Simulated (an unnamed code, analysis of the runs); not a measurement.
# From contact to tunnelling in a linear Pt chain, part 3 of 4

How fast does the current decay across a gap in a linear Pt chain?

unnamed code; DFT PBE, plane waves, PAW; relaxation of a chain's period (the session's first sound run).

So far, transmission at the energy nearest the Fermi level, one spin: step 4 (transmission, stretch of the bond -0.2 Å, k-mesh 1×1×5) 3.93; step 5 (stretch of the bond 0.3 Å) 3.73.

## 6. Conductance and thermopower from T(E)

This step: Landauer integrals over the computed T(E), interpolated linearly between its energies (analysis of the runs above).

Conductance and thermopower are moments of T(E) over the thermal window; sliding the window along E stands for a gate that leaves T(E) rigid.

Numbers from this step:

```
conductance at 300 K, interpolated from T(E) : 3.724 G₀
thermopower at 300 K                         : -0.5440 μV/K
Lorenz number over L0                        : 0.9964
```

T(E) held rigid; rough near sharp steps of T(E). Table of conductance at 300 K by shift of the leads' level:

| shift of the leads' level (eV) | conductance at 300 K (G₀) |
| --- | --- |
| -1.65 | 2.48 |
| -1.55 | 2.61 |
| -1.40 | 2.84 |
| -1.30 | 3.03 |
| -1.20 | 3.22 |
| -1.10 | 3.42 |
| -0.95 | 3.82 |
| -0.85 | 4.13 |
| -0.75 | 4.45 |
| -0.65 | 4.94 |
| -0.50 | 4.16 |
| -0.40 | 3.56 |
| -0.30 | 3.58 |
| -0.15 | 3.66 |
| -0.05 | 3.71 |
| 0.05 | 3.73 |
| 0.15 | 3.71 |
| 0.30 | 3.21 |
| 0.40 | 2.81 |
| 0.50 | 2.73 |
| 0.65 | 2.56 |
| 0.75 | 2.29 |
| 0.85 | 1.72 |
| 0.95 | 1.08 |
| 1.10 | 0.995 |
| 1.20 | 0.995 |
| 1.30 | 0.995 |
| 1.40 | 0.995 |
| 1.55 | 0.996 |
| 1.65 | 0.996 |

T(E) held rigid; rough near sharp steps of T(E). The thermopower at 300 K by shift of the leads' level:

| shift of the leads' level (eV) | thermopower at 300 K (μV/K) |
| --- | --- |
| -1.65 | -3.21 |
| -1.55 | -3.53 |
| -1.45 | -4.38 |
| -1.40 | -4.72 |
| -1.30 | -4.66 |
| -1.20 | -4.34 |
| -1.10 | -4.77 |
| -1.05 | -5.24 |
| -0.95 | -5.82 |
| -0.85 | -5.39 |
| -0.75 | -6.37 |
| -0.65 | -6.28 |
| -0.60 | 2.15 |
| -0.50 | 18.9 |
| -0.40 | 3.08 |
| -0.30 | -1.01 |
| -0.20 | -1.11 |
| -0.15 | -1.04 |
| -0.05 | -0.783 |
| 0.05 | -0.155 |
| 0.15 | 1.93 |
| 0.20 | 4.62 |
| 0.30 | 12.4 |
| 0.40 | 4.45 |
| 0.50 | 2.00 |
| 0.60 | 3.62 |
| 0.65 | 5.25 |
| 0.75 | 12.4 |
| 0.85 | 31.2 |
| 0.95 | 20.9 |
| 1.05 | 1.30 |
| 1.10 | 0.231 |
| 1.20 | -0.00768 |
| 1.30 | -0.0134 |
| 1.40 | -0.0156 |
| 1.45 | -0.0165 |
| 1.55 | -0.0181 |
| 1.65 | -0.0194 |

The two levels move by half the bias each and T(E) is held rigid. The current from the zero-bias T(E) by bias:

| bias (V) | current from the zero-bias T(E) (μA) |
| --- | --- |
| 0.000 | 0 |
| 0.100 | 28.8 |
| 0.200 | 57.6 |
| 0.300 | 86.3 |
| 0.400 | 115 |
| 0.500 | 142 |
| 0.600 | 169 |
| 0.700 | 195 |
| 0.800 | 220 |
| 0.900 | 245 |
| 1.000 | 270 |
| 1.100 | 298 |
| 1.200 | 328 |
| 1.300 | 357 |
| 1.400 | 386 |
| 1.500 | 413 |
| 1.600 | 438 |
| 1.700 | 462 |
| 1.800 | 483 |
| 1.900 | 503 |
| 2.000 | 521 |

By hand, Mott's formula: S = −(π²k²T/3e) d ln T/dE, and π²k²T/3e = 7.33 μV/K × eV at 300 K. The computed T is 3.70 at -0.075 eV and 3.74 at +0.065 eV, so d ln T/dE ≈ 0.0845 per eV and S ≈ -0.620 μV/K, against -0.544 from the integrals.

The thermopower is -0.544 μV/K. The Lorenz ratio is 1.00, where the Wiedemann-Franz law gives 1. Moving the level by up to 0.1 eV either way gives -0.94 to 0.55 μV/K.

## 7. The open system, stretch of the bond 0.7 Å, k-mesh 1×1×5

This step: DFT PBE, plane waves, PAW; transmission of a junction in a chain (unnamed code).

The bond is now opened by 0.7 Å, the other bonds kept.

The cell differs from the one that the last finished run ended in (c 28.518 → 28.918 Å).

File input.yaml:

```yaml
crystal:
  lattice:
    - [7.5, 0.0, 0.0]
    - [0.0, 7.5, 0.0]
    - [0.0, 0.0, 28.9181942054]
  atoms:
    - { symbol: Pt, position: [0.5, 0.5, 0.0] }
    - { symbol: Pt, position: [0.5, 0.5, 0.081316149] }
    - { symbol: Pt, position: [0.5, 0.5, 0.162632298] }
    - { symbol: Pt, position: [0.5, 0.5, 0.243948446] }
    - { symbol: Pt, position: [0.5, 0.5, 0.325264595] }
    - { symbol: Pt, position: [0.5, 0.5, 0.406580744] }
    - { symbol: Pt, position: [0.5, 0.5, 0.512103107] }
    - { symbol: Pt, position: [0.5, 0.5, 0.593419256] }
    - { symbol: Pt, position: [0.5, 0.5, 0.674735405] }
    - { symbol: Pt, position: [0.5, 0.5, 0.756051554] }
    - { symbol: Pt, position: [0.5, 0.5, 0.837367702] }
    - { symbol: Pt, position: [0.5, 0.5, 0.918683851] }
kpoints:
  mp_grid: { grid: [1, 1, 5] }
scf:
  occupations: { method: fermi_dirac, width: 0.05 }
hamiltonian:
  xc: pbe
output:
  transmission:
    e_range: [-2, 2]
    de: 0.035
    kmesh: [1, 1]
    reduced_basis: true
    leads: [[11, 0]]
  dos: { projected: true, e_range: [-4, 3] }
  write_potential: true
  write_density: true
  volumetric_format: npy
```

The run is started by

```
dft run input.yaml --threads 4 --pin off --max-ram 8192MiB --backend cpu --events-out ev --progress --plain --runs-dir out
```

Numbers of over 12 decimals in the logs are rounded to 6 here.

What it wrote:

```text
[...]
Crystal: 12 atoms, lattice volume = 1626.648 Å³
Basis set: ecut = 420 eV, 31785 PW (Γ)
Bands: 130, of which v1, the nominal top of the filled ones, is band 108 counted from 1 (107 counted from 0)
Symmetry: 16 space group operations
[...]
k-points: 3 of 5
[...]
basis      : 497 plane waves across, 36 finite elements along
  points     : 1, standing for a mesh of 1 x 1
[...]
filled         : 29.3 meV under the level at which it is neutral
    channels       : 4.000000e0 a spin
[...]
junction   : crystal 0 to crystal 0, -0.48 to 26.09 Å
    transmission   : 2.481619e0 a spin
[...]
conductance    : 3.4133e14 S/m² at 300 K (3.4136e14 on every other energy)
[...]
resistance     : 1.1148e-3 Ω µm² beyond half of each lead's own
[key lines of the parts left out:]
SCF converged after 11 iterations
Free energy (F): -150243.926453 eV
Fermi energy:    -2.883380 eV
```

Wall time 31 s (4 threads of Intel Xeon Platinum 8488C (Sapphire Rapids), shared host); peak memory 3 GiB.

The transmission, one spin by energy, zero at the Fermi level:

| energy (eV) | transmission, one spin |
| --- | --- |
| -2.000 | 0.827 |
| -1.790 | 0.964 |
| -1.615 | 1.07 |
| -1.405 | 1.22 |
| -1.195 | 1.36 |
| -0.985 | 1.49 |
| -0.810 | 1.65 |
| -0.600 | 1.85 |
| -0.495 | 3.39 |
| -0.390 | 1.99 |
| -0.215 | 2.21 |
| -0.005 | 2.48 |
| 0.065 | 2.53 |
| 0.205 | 2.33 |
| 0.415 | 1.91 |
| 0.590 | 1.65 |
| 0.800 | 1.19 |
| 1.010 | 0.934 |
| 1.185 | 0.936 |
| 1.395 | 0.941 |
| 1.605 | 0.946 |
| 1.815 | 0.952 |

The conductance is 2.48 G₀, with 4 channels a spin open in the lead. The conductance is 0.67 times that of the last run that gave one. The lead's Hamiltonian steps by 8.1 meV, which the program lets pass, though it counts in the error estimate.

## 8. Transmission between the leads, stretch of the bond 1.2 Å, k-mesh 1×1×5

The bond is now opened by 1.2 Å, the other bonds kept.

The cell differs from the one that the last finished run ended in (c 28.918 → 29.418 Å).

input.yaml, the sections that differ from step 7:

```yaml
crystal:
  lattice:
    - [7.5, 0.0, 0.0]
    - [0.0, 7.5, 0.0]
    - [0.0, 0.0, 29.4181942054]
  atoms:
    - { symbol: Pt, position: [0.5, 0.5, 0.0] }
    - { symbol: Pt, position: [0.5, 0.5, 0.079934076] }
    - { symbol: Pt, position: [0.5, 0.5, 0.159868153] }
    - { symbol: Pt, position: [0.5, 0.5, 0.239802229] }
    - { symbol: Pt, position: [0.5, 0.5, 0.319736306] }
    - { symbol: Pt, position: [0.5, 0.5, 0.399670382] }
    - { symbol: Pt, position: [0.5, 0.5, 0.520395541] }
    - { symbol: Pt, position: [0.5, 0.5, 0.600329618] }
    - { symbol: Pt, position: [0.5, 0.5, 0.680263694] }
    - { symbol: Pt, position: [0.5, 0.5, 0.760197771] }
    - { symbol: Pt, position: [0.5, 0.5, 0.840131847] }
    - { symbol: Pt, position: [0.5, 0.5, 0.920065924] }
# kpoints, scf, hamiltonian, output: as in step 7
```

What it wrote:

```text
[...]
Crystal: 12 atoms, lattice volume = 1654.773 Å³
Basis set: ecut = 420 eV, 32451 PW (Γ)
Bands: 130, of which v1, the nominal top of the filled ones, is band 108 counted from 1 (107 counted from 0)
Symmetry: 16 space group operations
[...]
k-points: 3 of 5
[...]
basis      : 497 plane waves across, 37 finite elements along
  points     : 1, standing for a mesh of 1 x 1
[...]
filled         : 36.7 meV under the level at which it is neutral
    channels       : 4.000000e0 a spin
[...]
junction   : crystal 0 to crystal 0, -0.48 to 26.59 Å
    transmission   : 1.082902e0 a spin
[...]
conductance    : 1.4906e14 S/m² at 300 K (1.4909e14 on every other energy)
[...]
resistance     : 4.8936e-3 Ω µm² beyond half of each lead's own
[key lines of the parts left out:]
SCF converged after 13 iterations
Free energy (F): -150243.395778 eV
Fermi energy:    -2.909649 eV
```

Wall time 33 s (4 threads); peak memory 3 GiB; 2 min of CPU time.

The conductance is 1.08 G₀, with 4 channels a spin open in the lead. The conductance is 0.44 times that of the last run that gave one. The lead's Hamiltonian steps by 6.7 meV, which the program lets pass, though it counts in the error estimate.

## 9. The open system, stretch of the bond 1.8 Å, k-mesh 1×1×4

The bond is now opened by 1.8 Å, the other bonds kept.

The cell differs from the one that the last finished run ended in (c 29.418 → 30.018 Å).

File input.yaml:

```yaml
crystal:
  lattice:
    - [7.5, 0.0, 0.0]
    - [0.0, 7.5, 0.0]
    - [0.0, 0.0, 30.0181942054]
  atoms:
    - { symbol: Pt, position: [0.5, 0.5, 0.0] }
    - { symbol: Pt, position: [0.5, 0.5, 0.078336364] }
    - { symbol: Pt, position: [0.5, 0.5, 0.156672728] }
    - { symbol: Pt, position: [0.5, 0.5, 0.235009092] }
    - { symbol: Pt, position: [0.5, 0.5, 0.313345455] }
    - { symbol: Pt, position: [0.5, 0.5, 0.391681819] }
    - { symbol: Pt, position: [0.5, 0.5, 0.529981817] }
    - { symbol: Pt, position: [0.5, 0.5, 0.608318181] }
    - { symbol: Pt, position: [0.5, 0.5, 0.686654545] }
    - { symbol: Pt, position: [0.5, 0.5, 0.764990908] }
    - { symbol: Pt, position: [0.5, 0.5, 0.843327272] }
    - { symbol: Pt, position: [0.5, 0.5, 0.921663636] }
kpoints:
  mp_grid: { grid: [1, 1, 4] }
scf:
  occupations: { method: fermi_dirac, width: 0.05 }
hamiltonian:
  xc: pbe
output:
  transmission:
    e_range: [-2, 2]
    de: 0.035
    kmesh: [1, 1]
    reduced_basis: true
    leads: [[11, 0]]
  dos: { projected: true, e_range: [-4, 3] }
  write_potential: true
  write_density: true
  volumetric_format: npy
  elf: true
```

What it wrote:

```text
[...]
Crystal: 12 atoms, lattice volume = 1688.523 Å³
Basis set: ecut = 420 eV, 33013 PW (Γ)
Bands: 130, of which v1, the nominal top of the filled ones, is band 108 counted from 1 (107 counted from 0)
Symmetry: 16 space group operations
[...]
k-points: 3 of 4
[...]
points     : 1, standing for a mesh of 1 x 1
[...]
filled         : 38.2 meV under the level at which it is neutral
    channels       : 4.000000e0 a spin
[...]
junction   : crystal 0 to crystal 0, -0.48 to 27.19 Å
    transmission   : 3.550467e-1 a spin
[...]
conductance    : 4.9026e13 S/m² at 300 K (4.9042e13 on every other energy)
[...]
resistance     : 1.8582e-2 Ω µm² beyond half of each lead's own
[key lines of the parts left out:]
SCF converged after 15 iterations
Free energy (F): -150243.160982 eV
Fermi energy:    -2.939510 eV
```

It took 35 s on 4 threads; peak memory 3.1 GiB; 2.1 min of CPU time.

The transmission, one spin by energy, zero at the Fermi level:

| energy (eV) | transmission, one spin |
| --- | --- |
| -2.00 | 0.0369 |
| -1.90 | 0.0411 |
| -1.79 | 0.0495 |
| -1.69 | 0.0581 |
| -1.58 | 0.0681 |
| -1.48 | 0.0821 |
| -1.37 | 0.0983 |
| -1.23 | 0.117 |
| -1.12 | 0.125 |
| -1.02 | 0.129 |
| -0.92 | 0.133 |
| -0.81 | 0.141 |
| -0.70 | 0.157 |
| -0.60 | 0.182 |
| -0.49 | 0.216 |
| -0.39 | 0.254 |
| -0.28 | 0.290 |
| -0.18 | 0.320 |
| -0.07 | 0.342 |
| -0.01 | 0.355 |
| 0.07 | 0.368 |
| 0.17 | 0.383 |
| 0.24 | 0.385 |
| 0.28 | 0.384 |
| 0.38 | 0.371 |
| 0.48 | 0.360 |
| 0.59 | 0.350 |
| 0.69 | 0.341 |
| 0.80 | 0.337 |
| 0.91 | 0.337 |
| 1.01 | 0.343 |
| 1.11 | 0.352 |
| 1.22 | 0.362 |
| 1.36 | 0.379 |
| 1.47 | 0.393 |
| 1.57 | 0.408 |
| 1.68 | 0.424 |
| 1.78 | 0.441 |
| 1.89 | 0.459 |
| 1.99 | 0.478 |

The conductance is 0.356 G₀, with 4 channels a spin open in the lead. The conductance is 0.33 times that of the last run that gave one. The lead's Hamiltonian steps by 16.7 meV, which the program lets pass, though it counts in the error estimate.

## 10. Landauer integrals

This step: Landauer integrals over the computed T(E), interpolated linearly between its energies (analysis of the runs above).

Numbers from this step:

```yaml
conductance_at_300_k_interpolated_from_t_e: 0.3559 G₀
thermopower_at_300_k: -3.729 μV/K
lorenz_number_over_l0: 0.9971
```

T(E) held rigid; rough near sharp steps of T(E). Conductance at 300 K against shift of the leads' level:

| shift of the leads' level (eV) | conductance at 300 K (G₀) |
| --- | --- |
| -1.65 | 0.0617 |
| -1.55 | 0.0722 |
| -1.45 | 0.0860 |
| -1.40 | 0.0936 |
| -1.30 | 0.108 |
| -1.20 | 0.120 |
| -1.10 | 0.126 |
| -1.05 | 0.128 |
| -0.95 | 0.132 |
| -0.85 | 0.138 |
| -0.75 | 0.150 |
| -0.65 | 0.170 |
| -0.60 | 0.183 |
| -0.50 | 0.215 |
| -0.40 | 0.250 |
| -0.30 | 0.285 |
| -0.20 | 0.314 |
| -0.15 | 0.326 |
| -0.05 | 0.347 |
| 0.05 | 0.365 |
| 0.15 | 0.379 |
| 0.20 | 0.383 |
| 0.30 | 0.381 |
| 0.40 | 0.369 |
| 0.50 | 0.358 |
| 0.60 | 0.349 |
| 0.65 | 0.345 |
| 0.75 | 0.339 |
| 0.85 | 0.337 |
| 0.95 | 0.339 |
| 1.05 | 0.346 |
| 1.10 | 0.350 |
| 1.20 | 0.360 |
| 1.30 | 0.372 |
| 1.40 | 0.384 |
| 1.45 | 0.391 |
| 1.55 | 0.405 |
| 1.65 | 0.420 |

T(E) held rigid; rough near sharp steps of T(E). Table of thermopower at 300 K by shift of the leads' level:

| shift of the leads' level (eV) | thermopower at 300 K (μV/K) |
| --- | --- |
| -1.6 | -11.6 |
| -1.4 | -11.9 |
| -1.2 | -5.37 |
| -1.0 | -2.08 |
| -0.8 | -6.07 |
| -0.6 | -11.3 |
| -0.4 | -10.4 |
| -0.2 | -6.07 |
| 0.0 | -3.73 |
| 0.2 | -0.776 |
| 0.4 | 2.39 |
| 0.6 | 1.84 |
| 0.8 | 0.471 |
| 1.0 | -1.53 |
| 1.2 | -2.15 |
| 1.4 | -2.48 |
| 1.6 | -2.69 |

The two levels move by half the bias each and T(E) is held rigid. Current from the zero-bias T(E) against bias:

| bias (V) | current from the zero-bias T(E) (μA) |
| --- | --- |
| 0.000 | 0 |
| 0.100 | 2.76 |
| 0.200 | 5.51 |
| 0.300 | 8.25 |
| 0.400 | 11.0 |
| 0.500 | 13.6 |
| 0.600 | 16.3 |
| 0.700 | 18.8 |
| 0.800 | 21.2 |
| 0.900 | 23.6 |
| 1.000 | 25.9 |
| 1.100 | 28.0 |
| 1.200 | 30.1 |
| 1.300 | 32.2 |
| 1.400 | 34.1 |
| 1.500 | 36.0 |
| 1.600 | 37.9 |
| 1.700 | 39.8 |
| 1.800 | 41.6 |
| 1.900 | 43.4 |
| 2.000 | 45.3 |

The thermopower is -3.73 μV/K. The Lorenz ratio is 1.00, where the Wiedemann-Franz law gives 1. Moving the level by up to 0.1 eV either way gives -4.4 to -2.9 μV/K.

## 11. The open system, stretch of the bond 2.5 Å, k-mesh 1×1×4

This step: DFT PBE, plane waves, PAW; transmission of a junction in a chain (unnamed code).

The bond is now opened by 2.5 Å, the other bonds kept.

The cell differs from the one that the last finished run ended in (c 30.018 → 30.718 Å).

File input.yaml:

```yaml
crystal:
  lattice:
    - [7.5, 0.0, 0.0]
    - [0.0, 7.5, 0.0]
    - [0.0, 0.0, 30.7181942054]
  atoms:
    - { symbol: Pt, position: [0.5, 0.5, 0.0] }
    - { symbol: Pt, position: [0.5, 0.5, 0.076551251] }
    - { symbol: Pt, position: [0.5, 0.5, 0.153102501] }
    - { symbol: Pt, position: [0.5, 0.5, 0.229653752] }
    - { symbol: Pt, position: [0.5, 0.5, 0.306205003] }
    - { symbol: Pt, position: [0.5, 0.5, 0.382756253] }
    - { symbol: Pt, position: [0.5, 0.5, 0.540692496] }
    - { symbol: Pt, position: [0.5, 0.5, 0.617243747] }
    - { symbol: Pt, position: [0.5, 0.5, 0.693794997] }
    - { symbol: Pt, position: [0.5, 0.5, 0.770346248] }
    - { symbol: Pt, position: [0.5, 0.5, 0.846897499] }
    - { symbol: Pt, position: [0.5, 0.5, 0.923448749] }
kpoints:
  mp_grid: { grid: [1, 1, 4] }
scf:
  occupations: { method: fermi_dirac, width: 0.05 }
hamiltonian:
  xc: pbe
output:
  transmission:
    e_range: [-2, 2]
    de: 0.035
    kmesh: [1, 1]
    reduced_basis: true
    leads: [[11, 0]]
  dos: { projected: true, e_range: [-4, 3] }
  write_potential: true
  write_density: true
  volumetric_format: npy
```

What it wrote:

```text
[...]
Crystal: 12 atoms, lattice volume = 1727.898 Å³
Basis set: ecut = 420 eV, 33815 PW (Γ)
Bands: 130, of which v1, the nominal top of the filled ones, is band 108 counted from 1 (107 counted from 0)
Symmetry: 16 space group operations
[...]
k-points: 3 of 4
[...]
points     : 1, standing for a mesh of 1 x 1
[...]
filled         : 38.5 meV under the level at which it is neutral
    channels       : 4.000000e0 a spin
[...]
junction   : crystal 0 to crystal 0, -0.48 to 27.89 Å
    transmission   : 8.083034e-2 a spin
[...]
conductance    : 1.1199e13 S/m² at 300 K (1.1206e13 on every other energy)
[...]
resistance     : 8.7480e-2 Ω µm² beyond half of each lead's own
[key lines of the parts left out:]
SCF converged after 15 iterations
Free energy (F): -150243.095802 eV
Fermi energy:    -2.981091 eV
```

Wall time 40 s (4 threads); peak memory 3.1 GiB.

The transmission, one spin by energy, zero at the Fermi level:

energy (eV), transmission, one spin and a bar:
```
   -2.000      0.005 
   -1.790      0.006 
   -1.615      0.009 #
   -1.405      0.014 ##
   -1.195      0.020 ###
   -0.985      0.023 ###
   -0.810      0.025 ####
   -0.600      0.034 ######
   -0.390      0.052 #########
   -0.215      0.068 ############
   -0.005      0.081 ##############
    0.205      0.094 #################
    0.415      0.092 ################
    0.590      0.091 ################
    0.800      0.094 #################
    1.010      0.101 ##################
    1.185      0.110 ####################
    1.395      0.124 #######################
    1.605      0.141 ##########################
    1.815      0.163 ##############################
```

The conductance is 0.0813 G₀, with 4 channels a spin open in the lead. The conductance is 0.23 times that of the last run that gave one. The lead's Hamiltonian steps by 21.2 meV, which the program lets pass, though it counts in the error estimate.

## 12. Transmission, stretch of the bond 3.3 Å, k-mesh 1×1×4

The bond is now opened by 3.3 Å, the other bonds kept.

The cell differs from the one that the last finished run ended in (c 30.718 → 31.518 Å).

input.yaml, the sections that differ from step 11:

```yaml
crystal:
  lattice:
    - [7.5, 0.0, 0.0]
    - [0.0, 7.5, 0.0]
    - [0.0, 0.0, 31.5181942054]
  atoms:
    - { symbol: Pt, position: [0.5, 0.5, 0.0] }
    - { symbol: Pt, position: [0.5, 0.5, 0.074608214] }
    - { symbol: Pt, position: [0.5, 0.5, 0.149216428] }
    - { symbol: Pt, position: [0.5, 0.5, 0.223824643] }
    - { symbol: Pt, position: [0.5, 0.5, 0.298432857] }
    - { symbol: Pt, position: [0.5, 0.5, 0.373041071] }
    - { symbol: Pt, position: [0.5, 0.5, 0.552350715] }
    - { symbol: Pt, position: [0.5, 0.5, 0.626958929] }
    - { symbol: Pt, position: [0.5, 0.5, 0.701567143] }
    - { symbol: Pt, position: [0.5, 0.5, 0.776175357] }
    - { symbol: Pt, position: [0.5, 0.5, 0.850783572] }
    - { symbol: Pt, position: [0.5, 0.5, 0.925391786] }
# kpoints, scf, hamiltonian, output: as in step 11
```

What it wrote:

```text
[...]
Crystal: 12 atoms, lattice volume = 1772.898 Å³
Basis set: ecut = 420 eV, 34633 PW (Γ)
Bands: 130, of which v1, the nominal top of the filled ones, is band 108 counted from 1 (107 counted from 0)
Symmetry: 16 space group operations
[...]
k-points: 3 of 4
[...]
points     : 1, standing for a mesh of 1 x 1
[...]
filled         : 38.8 meV under the level at which it is neutral
    channels       : 4.000000e0 a spin
[...]
junction   : crystal 0 to crystal 0, -0.48 to 28.69 Å
    transmission   : 1.322187e-2 a spin
[...]
conductance    : 1.8371e12 S/m² at 300 K (1.8388e12 on every other energy)
[...]
resistance     : 5.4252e-1 Ω µm² beyond half of each lead's own
[key lines of the parts left out:]
SCF converged after 16 iterations
Free energy (F): -150243.084473 eV
Fermi energy:    -3.033889 eV
```

It took 41 s on 4 threads; peak memory 3.2 GiB; 2.5 min of CPU time.

The transmission, one spin by energy, zero at the Fermi level:

| energy (eV) | transmission, one spin |
| --- | --- |
| -2.000 | 4.2e-4 |
| -1.895 | 4.8e-4 |
| -1.790 | 6.1e-4 |
| -1.685 | 8.3e-4 |
| -1.615 | 9.4e-4 |
| -1.510 | 0.00122 |
| -1.405 | 0.00162 |
| -1.300 | 0.00209 |
| -1.195 | 0.00251 |
| -1.090 | 0.00278 |
| -0.985 | 0.00294 |
| -0.915 | 0.00305 |
| -0.810 | 0.00336 |
| -0.705 | 0.00393 |
| -0.600 | 0.00486 |
| -0.495 | 0.00619 |
| -0.390 | 0.00783 |
| -0.285 | 0.00953 |
| -0.215 | 0.0106 |
| -0.110 | 0.0119 |
| -0.005 | 0.0132 |
| 0.100 | 0.0150 |
| 0.205 | 0.0164 |
| 0.310 | 0.0165 |
| 0.415 | 0.0161 |
| 0.485 | 0.0163 |
| 0.590 | 0.0167 |
| 0.695 | 0.0173 |
| 0.800 | 0.0181 |
| 0.905 | 0.0191 |
| 1.010 | 0.0204 |
| 1.115 | 0.0219 |
| 1.185 | 0.0231 |
| 1.290 | 0.0252 |
| 1.395 | 0.0275 |
| 1.500 | 0.0302 |
| 1.605 | 0.0333 |
| 1.710 | 0.0368 |
| 1.815 | 0.0409 |
| 1.885 | 0.0439 |

The conductance is 0.0133 G₀, with 4 channels a spin open in the lead. The conductance is 0.16 times that of the last run that gave one. The lead's Hamiltonian steps by 22.5 meV, which the program lets pass, though it counts in the error estimate.

(Continued in part 4 of 4.)

[Logs are printed without paths, hosts, clocks, repeated set-up lines and the standing remarks that a program may print on its own settings, such as how far it seeks lower states.]

[Hosts, paths, dates, database ids (printed as entryN), source tags and the programs' standing remarks are cut or masked in the printed files.]
